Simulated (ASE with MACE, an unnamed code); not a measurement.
# A vacancy of Ru at several sites of (11-21) twin boundary in hcp Ru (64 atoms), part 2 of 3

Aim: make a vacancy of Ru at several sites of (11-21) twin boundary in hcp Ru (64 atoms), relax each, and compare their energies.

unnamed code; Kohn-Sham DFT, PBE, PAW (set soft_2), plane waves.

The cell: 64 Ru. The cell is under 6 Å thick along one periodic direction.

So far. Step 2 (Single point at the start): The r.m.s. force at the start is 0.17 eV/Å. Step 3 (Relaxation): The relaxation converged after 4 steps, 0.251 eV below its start, with a largest force component of 0.035 eV/Å.

## 5. Vacancy of Ru, site Ru48

The site has 12 bonded neighbours (Ru12) at 2.74 Å on average, in the lower grain. The change is made in the relaxed cell and the atoms are relaxed again.

input.yaml reads:

```yaml
crystal:
  lattice:
    - [9.40504, 0.0, 0.0]
    - [-2.35126, 4.49012, 0.0]
    - [0.0, 0.0, 21.37441]
  atoms:
    [... atom lines 1 to 44 left out ...]
    - { symbol: Ru, position: [0.91415, 0.64135, 0.36497] }
    - { symbol: Ru, position: [0.96048, 0.18632, 0.39608] }
    - { symbol: Ru, position: [0.68697, 0.73535, 0.42432] }
    - { symbol: Ru, position: [0.03555, 0.59511, 0.95704] }
    - { symbol: Ru, position: [0.07177, 0.133, 0.92432] }
    - { symbol: Ru, position: [0.79825, 0.68199, 0.89607] }
    - { symbol: Ru, position: [0.84461, 0.22698, 0.86497] }
    [... atom lines 52 to 63 left out ...]
kpoints:
  mp_grid: { grid: [2, 4, 1] }
hamiltonian:
  xc: pbe
scf:
  occupations: { method: fermi_dirac, width: 0.1 }
output:
  forces: true
  eigenvalues: true
relax:
  f_tol: 0.05
  max_steps: 90
```

Run with:

```sh
$ dft run input.yaml --threads 6 --pin off --max-ram 102400MiB --backend cuda --events-out ev --progress --plain --runs-dir out
```

Numbers of over 12 decimals in the logs are rounded to 6 here.

Log:

```text
[...]
GPU FFT provider: cuFFT
GPU libraries: cuBLAS 13.8.2, cuFFT 12.4.0, cuSOLVER 12.3.4
Crystal: 63 atoms, lattice volume = 902.636 Å³
Basis set: ecut = 420 eV, 17675 PW (Γ), exchange–correlation on 128×72×288 points (8 copies of the dense FFT grid, shifted against one another)
Bands: 605, of which v1, the nominal top of the filled ones, is band 504 counted from 1 (503 counted from 0)
Symmetry: 1 space group operations
[...]
k-points: 6 of 8 (time reversal used)
[...]
GPU buffer pool allocated for 331776 grid points (all kernels)
[...]
SCF iter   1: F=—  HF=-370350.218243 eV  |F-HF|=—  |Δ(HF+E_count)|=         —  Δρ=1.02e-2  dr2=4.38e0  ethr=1.77e-3  ⟨swp⟩=5.2  Hψ=11153  notcnv=0  defer=29
[...]
SCF iter   5: F=—  HF=-370350.253574 eV  |F-HF|=—  |Δ(HF+E_count)|=   1.39e-4  Δρ=7.46e-5  dr2=2.81e-4  ethr=3.72e-7  ⟨swp⟩=2.0  Hψ=6545  notcnv=0  defer=32
SCF iter   6: F=-370350.253559 eV  HF=-370350.253567 eV  |F-HF|=8.00e-6  |Δ(HF+E_count)|=   6.53e-6  Δρ=2.83e-5  dr2=1.58e-5  ethr=6.20e-9  ⟨swp⟩=6.8  Hψ=12089  notcnv=0
SCF 1 converged in 6 iterations: F = -370350.253559 eV  dr2 = 1.58e-5
[...]
relax step   1: F+E_penalty+E_count = -370350.25355940 eV  Δ(F+E_penalty+E_count) = +0.000e0 eV  max|allowed force component| = 6.390e-1 eV/Å  Δτ_max = 0.0000 Å  (6 SCF iters, dr2 threshold 6.25e-5 eV, accepted)
[... from here on, the SCF cycles and remarks between the steps are left out ...]
relax step   2: F+E_penalty+E_count = -370350.53970031 eV  Δ(F+E_penalty+E_count) = -2.861e-1 eV  max|allowed force component| = 2.581e-1 eV/Å  Δτ_max = 0.1937 Å  (6 SCF iters, dr2 threshold 2.55e-5 eV, accepted)
relax step   3: F+E_penalty+E_count = -370350.58437590 eV  Δ(F+E_penalty+E_count) = -4.468e-2 eV  max|allowed force component| = 1.900e-1 eV/Å  Δτ_max = 0.1313 Å  (7 SCF iters, dr2 threshold 4.16e-6 eV, accepted)
relax step   4: F+E_penalty+E_count = -370350.60034642 eV  Δ(F+E_penalty+E_count) = -1.597e-2 eV  max|allowed force component| = 1.144e-1 eV/Å  Δτ_max = 0.0901 Å  (6 SCF iters, dr2 threshold 5.89e-6 eV, accepted)
relax step   5: F+E_penalty+E_count = -370350.61028513 eV  Δ(F+E_penalty+E_count) = -9.939e-3 eV  max|allowed force component| = 8.785e-2 eV/Å  Δτ_max = 0.0753 Å  (7 SCF iters, dr2 threshold 4.75e-6 eV, accepted)
relax step   6: F+E_penalty+E_count = -370350.61336213 eV  Δ(F+E_penalty+E_count) = -3.077e-3 eV  max|allowed force component| = 5.261e-2 eV/Å  Δτ_max = 0.0274 Å  (6 SCF iters, dr2 threshold 2.80e-6 eV, accepted)
relax step   7: F+E_penalty+E_count = -370350.61496711 eV  Δ(F+E_penalty+E_count) = -1.605e-3 eV  max|allowed force component| = 6.360e-2 eV/Å  Δτ_max = 0.0406 Å  (8 SCF iters, accepted)
relax step   8: F+E_penalty+E_count = -370350.61697581 eV  Δ(F+E_penalty+E_count) = -2.009e-3 eV  max|allowed force component| = 1.568e-2 eV/Å  Δτ_max = 0.0110 Å  (6 SCF iters, accepted)
SCF converged after 6 iterations
Free energy (F): -370350.616976 eV
[...]
Internal energy: -370348.572453 eV  (E = F + TS)
E sigma→0 (E₀):  -370349.594714 eV
Entropy (-TS):   -2.044523 eV (-32.453 meV/atom)
Fermi energy:    22.049163 eV
[...]
Σ components = -370350.616976   (vs F -370350.616976, Δ=0.00e0)
--- Forces (eV/Å), atoms counted from 1 ---
  atom   1  Ru     0.00126312     0.00293621    -0.00339519
  atom   2  Ru    -0.00635232    -0.00160735    -0.00522580
  atom   3  Ru    -0.00278143    -0.00330009     0.00204561
  atom   4  Ru     0.00274366    -0.00360222     0.00062517
[...]
atom  63  Ru     0.01369194    -0.00669577     0.00942478
  max |Σ_I F_I| component: 1.12e-5 eV/Å
--- Band table (eV; the first three rows and the last of 6) ---
[...]
--- Relaxed structure (8 steps of the walk, 8 accepted, 0 SCFs on fresh bases) ---
  F+E_penalty+E_count = -370350.61697581 eV   max|allowed force component| = 1.568e-2 eV/Å
  atoms:
    - { symbol: Ru, position: [0.293109, 0.088191, 0.990981] }
    - { symbol: Ru, position: [0.317226, 0.611250, 0.027144] }
    - { symbol: Ru, position: [0.045492, 0.156805, 0.055912] }
    - { symbol: Ru, position: [0.092769, 0.704401, 0.085501] }
[...]
- { symbol: Ru, position: [0.963956, 0.785763, 0.488255] }
```

Wall time 34 s (1 × NVIDIA H100 80GB HBM3 with 6 threads of AMD EPYC 7R13 (Zen 3), shared host); peak memory 1.6 GiB; 64 s of CPU time.

That memory is the host's; the program planned 28.5 GiB on the GPU.

The relaxation converged after 8 steps, 0.363 eV below its start, with a largest force component of 0.016 eV/Å.

The surroundings of the place of the removed atom, after relaxation: 10 atoms, nearest first, with positions taken from that point. Atoms keep their numbers of the cell before the removal, where the removed atom was number 48.

```
atom      x      y      z  distance (Å)  bonds
Ru63   1.97  -0.08   1.34          2.39      9
Ru47  -1.37   1.98  -0.58          2.48      9
Ru14  -2.17  -0.48  -1.27          2.56     11
Ru32  -1.21  -2.15   0.69          2.56     11
Ru64   1.06   2.30   0.67          2.62     11
Ru45   0.97   1.53  -1.93          2.65     11
Ru47   0.98  -2.51  -0.58          2.76      9
Ru44   0.18  -0.92  -2.61          2.77     11
Ru29  -0.32  -0.48   2.75          2.81     11
Ru46   2.52  -0.55  -1.31          2.90     11
```

The column of bonds counts only the pairs Ru-Ru within 3.02 Å; other neighbours, such as metal atoms beside each other in a compound, aren't counted, and periodic images can show an atom twice.

The largest move is 0.21 Å, by Ru63.

## 6. Vacancy of Ru, site Ru56

The site has 12 bonded neighbours (Ru12) at 2.71 Å on average, in the upper grain. 

input.yaml, the sections that differ from step 5:

```yaml
crystal:
  lattice:
    - [9.40504, 0.0, 0.0]
    - [-2.35126, 4.49012, 0.0]
    - [0.0, 0.0, 21.37441]
  atoms:
    [... atom lines 1 to 52 left out ...]
    - { symbol: Ru, position: [0.06868, 0.77043, 0.83344] }
    - { symbol: Ru, position: [0.12162, 0.31882, 0.80301] }
    - { symbol: Ru, position: [0.84093, 0.8654, 0.77205] }
    - { symbol: Ru, position: [0.11377, 0.95711, 0.70957] }
    - { symbol: Ru, position: [0.16782, 0.50294, 0.67824] }
    - { symbol: Ru, position: [0.88712, 0.04951, 0.64727] }
    - { symbol: Ru, position: [0.94008, 0.59791, 0.61684] }
    [... atom lines 60 to 63 left out ...]
# kpoints, hamiltonian, scf, output, relax: as in step 5
```

Log:

```text
[...]
GPU FFT provider: cuFFT
GPU libraries: cuBLAS 13.8.2, cuFFT 12.4.0, cuSOLVER 12.3.4
Crystal: 63 atoms, lattice volume = 902.636 Å³
Basis set: ecut = 420 eV, 17675 PW (Γ), exchange–correlation on 128×72×288 points (8 copies of the dense FFT grid, shifted against one another)
Bands: 605, of which v1, the nominal top of the filled ones, is band 504 counted from 1 (503 counted from 0)
Symmetry: 1 space group operations
[...]
k-points: 6 of 8 (time reversal used)
[...]
GPU buffer pool allocated for 331776 grid points (all kernels)
[...]
SCF iter   1: F=—  HF=-370349.799218 eV  |F-HF|=—  |Δ(HF+E_count)|=         —  Δρ=9.90e-3  dr2=6.75e0  ethr=1.77e-3  ⟨swp⟩=5.5  Hψ=11513  notcnv=0  defer=30
[...]
SCF iter   5: F=—  HF=-370349.832397 eV  |F-HF|=—  |Δ(HF+E_count)|=   6.64e-4  Δρ=8.06e-5  dr2=3.91e-4  ethr=6.64e-7  ⟨swp⟩=2.0  Hψ=4520  notcnv=0  defer=34
SCF iter   6: F=-370349.832369 eV  HF=-370349.832376 eV  |F-HF|=6.93e-6  |Δ(HF+E_count)|=   2.09e-5  Δρ=2.04e-5  dr2=8.77e-6  ethr=6.20e-9  ⟨swp⟩=7.0  Hψ=12994  notcnv=0
SCF 1 converged in 6 iterations: F = -370349.832369 eV  dr2 = 8.77e-6
[...]
relax step   1: F+E_penalty+E_count = -370349.83236874 eV  Δ(F+E_penalty+E_count) = +0.000e0 eV  max|allowed force component| = 5.531e-1 eV/Å  Δτ_max = 0.0000 Å  (6 SCF iters, dr2 threshold 6.25e-5 eV, accepted)
[...]
relax step   2: F+E_penalty+E_count = -370349.90059898 eV  Δ(F+E_penalty+E_count) = -6.823e-2 eV  max|allowed force component| = 2.654e-1 eV/Å  Δτ_max = 0.0698 Å  (6 SCF iters, dr2 threshold 1.91e-5 eV, accepted)
[...]
relax step   3: F+E_penalty+E_count = -370349.93238200 eV  Δ(F+E_penalty+E_count) = -3.178e-2 eV  max|allowed force component| = 6.286e-2 eV/Å  Δτ_max = 0.0222 Å  (6 SCF iters, dr2 threshold 4.40e-6 eV, accepted)
[...]
relax step   4: F+E_penalty+E_count = -370349.92993204 eV  Δ(F+E_penalty+E_count) = +2.450e-3 eV  max|allowed force component| = 6.148e-2 eV/Å  Δτ_max = 0.0347 Å  (8 SCF iters, rejected (line search))
[...]
relax step   5: F+E_penalty+E_count = -370349.93593091 eV  Δ(F+E_penalty+E_count) = -3.549e-3 eV  max|allowed force component| = 3.053e-2 eV/Å  Δτ_max = 0.0168 Å  (7 SCF iters, accepted)
SCF converged after 7 iterations
Free energy (F): -370349.935931 eV
[...]
Internal energy: -370347.858458 eV  (E = F + TS)
E sigma→0 (E₀):  -370348.897195 eV
Entropy (-TS):   -2.077473 eV (-32.976 meV/atom)
Fermi energy:    22.040798 eV
[...]
Σ components = -370349.935931   (vs F -370349.935931, Δ=0.00e0)
--- Forces (eV/Å), atoms counted from 1 ---
  atom   1  Ru    -0.01083717     0.00782467     0.01111131
  atom   2  Ru     0.00602345     0.00399979    -0.00260671
  atom   3  Ru    -0.00024094     0.00403369     0.00116666
  atom   4  Ru    -0.00735787    -0.00557535    -0.00632648
[...]
atom  63  Ru     0.02181608    -0.00625503     0.01513906
  max |Σ_I F_I| component: 7.80e-6 eV/Å
--- Band table (eV; the first three rows and the last of 6) ---
[...]
--- Relaxed structure (5 steps of the walk, 4 accepted, 0 SCFs on fresh bases) ---
  F+E_penalty+E_count = -370349.93593091 eV   max|allowed force component| = 3.053e-2 eV/Å
  atoms:
    - { symbol: Ru, position: [0.283331, 0.097097, 0.993816] }
    - { symbol: Ru, position: [0.321753, 0.635335, 0.025866] }
    - { symbol: Ru, position: [0.048025, 0.182270, 0.053686] }
    - { symbol: Ru, position: [0.093995, 0.726431, 0.085160] }
[...]
- { symbol: Ru, position: [0.975749, 0.772331, 0.495447] }
```

Elapsed: 18 s, on 1 × NVIDIA H100 80GB HBM3 with 6 threads; peak memory 1.6 GiB; 45 s of CPU time.

That memory is the host's; the program planned 28.5 GiB on the GPU.

The relaxation converged after 5 steps, 0.104 eV below its start, with a largest force component of 0.031 eV/Å.

## 7. Vacancy of Ru, site Ru5

The site has 12 bonded neighbours (Ru12) at 2.70 Å on average, in the lower grain. 

Input and log are left out; they have the form of those shown for this kind of step.

Wall time 25 s (1 × NVIDIA H100 80GB HBM3 with 6 threads of AMD EPYC 7R13 (Zen 3), shared host); peak memory 1.6 GiB.

That memory is the host's; the program planned 28.5 GiB on the GPU.

The relaxation converged after 7 steps, 0.173 eV below its start, with a largest force component of 0.043 eV/Å.

## 8. Vacancy of Ru, site Ru14

The site has 12 bonded neighbours (Ru12) at 2.73 Å on average, in the lower grain. 

input.yaml, the sections that differ from step 6:

```yaml
crystal:
  lattice:
    - [9.40504, 0.0, 0.0]
    - [-2.35126, 4.49012, 0.0]
    - [0.0, 0.0, 21.37441]
  atoms:
    [... atom lines 1 to 10 left out ...]
    - { symbol: Ru, position: [0.13712, 0.54951, 0.30302] }
    - { symbol: Ru, position: [0.19008, 0.09791, 0.33344] }
    - { symbol: Ru, position: [0.41415, 0.64135, 0.36497] }
    - { symbol: Ru, position: [0.18697, 0.73535, 0.42432] }
    - { symbol: Ru, position: [0.2232, 0.27322, 0.45704] }
    - { symbol: Ru, position: [0.53555, 0.59511, 0.95704] }
    - { symbol: Ru, position: [0.57177, 0.133, 0.92432] }
    [... atom lines 18 to 63 left out ...]
# kpoints, hamiltonian, scf, output, relax: as in step 6
```

Log:

```text
[...]
GPU FFT provider: cuFFT
GPU libraries: cuBLAS 13.8.2, cuFFT 12.4.0, cuSOLVER 12.3.4
Crystal: 63 atoms, lattice volume = 902.636 Å³
Basis set: ecut = 420 eV, 17675 PW (Γ), exchange–correlation on 128×72×288 points (8 copies of the dense FFT grid, shifted against one another)
Bands: 605, of which v1, the nominal top of the filled ones, is band 504 counted from 1 (503 counted from 0)
Symmetry: 1 space group operations
[...]
k-points: 6 of 8 (time reversal used)
[...]
GPU buffer pool allocated for 331776 grid points (all kernels)
[...]
SCF iter   1: F=—  HF=-370350.130303 eV  |F-HF|=—  |Δ(HF+E_count)|=         —  Δρ=1.01e-2  dr2=4.57e0  ethr=1.77e-3  ⟨swp⟩=5.0  Hψ=11226  notcnv=0  defer=27
[...]
SCF iter   5: F=—  HF=-370350.165901 eV  |F-HF|=—  |Δ(HF+E_count)|=   1.44e-4  Δρ=7.29e-5  dr2=2.63e-4  ethr=4.26e-7  ⟨swp⟩=2.3  Hψ=6493  notcnv=0  defer=29
SCF iter   6: F=-370350.165887 eV  HF=-370350.165894 eV  |F-HF|=6.81e-6  |Δ(HF+E_count)|=   7.07e-6  Δρ=2.39e-5  dr2=1.07e-5  ethr=6.20e-9  ⟨swp⟩=6.8  Hψ=12945  notcnv=0
SCF 1 converged in 6 iterations: F = -370350.165887 eV  dr2 = 1.07e-5
[...]
relax step   1: F+E_penalty+E_count = -370350.16588680 eV  Δ(F+E_penalty+E_count) = +0.000e0 eV  max|allowed force component| = 6.338e-1 eV/Å  Δτ_max = 0.0000 Å  (6 SCF iters, dr2 threshold 6.25e-5 eV, accepted)
[... from here on, the SCF cycles and remarks between the steps are left out ...]
relax step   2: F+E_penalty+E_count = -370350.33483794 eV  Δ(F+E_penalty+E_count) = -1.690e-1 eV  max|allowed force component| = 3.042e-1 eV/Å  Δτ_max = 0.1220 Å  (6 SCF iters, dr2 threshold 2.51e-5 eV, accepted)
relax step   3: F+E_penalty+E_count = -370350.47507081 eV  Δ(F+E_penalty+E_count) = -1.402e-1 eV  max|allowed force component| = 2.224e-1 eV/Å  Δτ_max = 0.2000 Å  (7 SCF iters, dr2 threshold 5.78e-6 eV, accepted)
relax step   4: F+E_penalty+E_count = -370350.55176786 eV  Δ(F+E_penalty+E_count) = -7.670e-2 eV  max|allowed force component| = 1.581e-1 eV/Å  Δτ_max = 0.1610 Å  (7 SCF iters, dr2 threshold 1.14e-5 eV, accepted)
relax step   5: F+E_penalty+E_count = -370350.41530208 eV  Δ(F+E_penalty+E_count) = +1.365e-1 eV  max|allowed force component| = 4.458e-1 eV/Å  Δτ_max = 0.1500 Å  (7 SCF iters, dr2 threshold 1.26e-5 eV, rejected (line search))
relax step   6: F+E_penalty+E_count = -370350.60116379 eV  Δ(F+E_penalty+E_count) = -4.940e-2 eV  max|allowed force component| = 8.976e-2 eV/Å  Δτ_max = 0.0750 Å  (8 SCF iters, accepted)
relax step   7: F+E_penalty+E_count = -370350.61531004 eV  Δ(F+E_penalty+E_count) = -1.415e-2 eV  max|allowed force component| = 4.452e-2 eV/Å  Δτ_max = 0.0551 Å  (7 SCF iters, dr2 threshold 2.60e-6 eV, accepted)
relax step   8: F+E_penalty+E_count = -370350.61531024 eV  Δ(F+E_penalty+E_count) = -2.028e-7 eV  max|allowed force component| = 4.453e-2 eV/Å  Δτ_max = 0.0000 Å  (6 SCF iters, accepted)
SCF converged after 6 iterations
Free energy (F): -370350.615310 eV
[...]
Internal energy: -370348.565208 eV  (E = F + TS)
E sigma→0 (E₀):  -370349.590259 eV
Entropy (-TS):   -2.050102 eV (-32.541 meV/atom)
Fermi energy:    22.049097 eV
[...]
Σ components = -370350.615310   (vs F -370350.615310, Δ=0.00e0)
--- Forces (eV/Å), atoms counted from 1 ---
  atom   1  Ru     0.01613466    -0.01990886    -0.01645004
  atom   2  Ru     0.00137550     0.01506545     0.00039129
  atom   3  Ru    -0.00722140     0.01719193    -0.00292874
  atom   4  Ru    -0.00294248     0.01319905    -0.00916601
[...]
atom  63  Ru     0.01009113     0.00441439     0.02222226
  max |Σ_I F_I| component: 1.75e-6 eV/Å
--- Band table (eV; the first three rows and the last of 6) ---
[...]
--- Relaxed structure (8 steps of the walk, 7 accepted, 0 SCFs on fresh bases) ---
  F+E_penalty+E_count = -370350.61531024 eV   max|allowed force component| = 4.453e-2 eV/Å
  atoms:
    - { symbol: Ru, position: [0.292494, 0.146783, 0.994290] }
    - { symbol: Ru, position: [0.340037, 0.695486, 0.022846] }
    - { symbol: Ru, position: [0.066290, 0.237841, 0.054768] }
    - { symbol: Ru, position: [0.116613, 0.783731, 0.086129] }
[...]
- { symbol: Ru, position: [0.963502, 0.719656, 0.491646] }
```

Elapsed: 27 s, on 1 × NVIDIA H100 80GB HBM3 with 6 threads; peak memory 1.7 GiB; 72 s of CPU time.

That memory is the host's; the program planned 28.5 GiB on the GPU.

The relaxation converged after 8 steps, 0.449 eV below its start, with a largest force component of 0.045 eV/Å.

## 9. Vacancy of Ru, site Ru54

The site has 12 bonded neighbours (Ru12) at 2.70 Å on average, in the upper grain. 

Input and log are left out; they have the form of those shown for this kind of step.

The job ended after 50 s (1 × NVIDIA H100 80GB HBM3 with 6 threads of AMD EPYC 7R13 (Zen 3), shared host; peak memory 1.7 GiB; 2.3 min of CPU time).

That memory is the host's; the program planned 28.5 GiB on the GPU.

The relaxation converged after 16 steps, 0.210 eV below its start, with a largest force component of 0.015 eV/Å.

(Part 2 of 3 ends here.)

[Logs are printed without paths, hosts, clocks, repeated set-up lines and the standing remarks that a program may print on its own settings, such as how far it seeks lower states.]

[Hosts, paths, dates, database ids (printed as entryN), source tags and the programs' standing remarks are cut or masked in the printed files.]
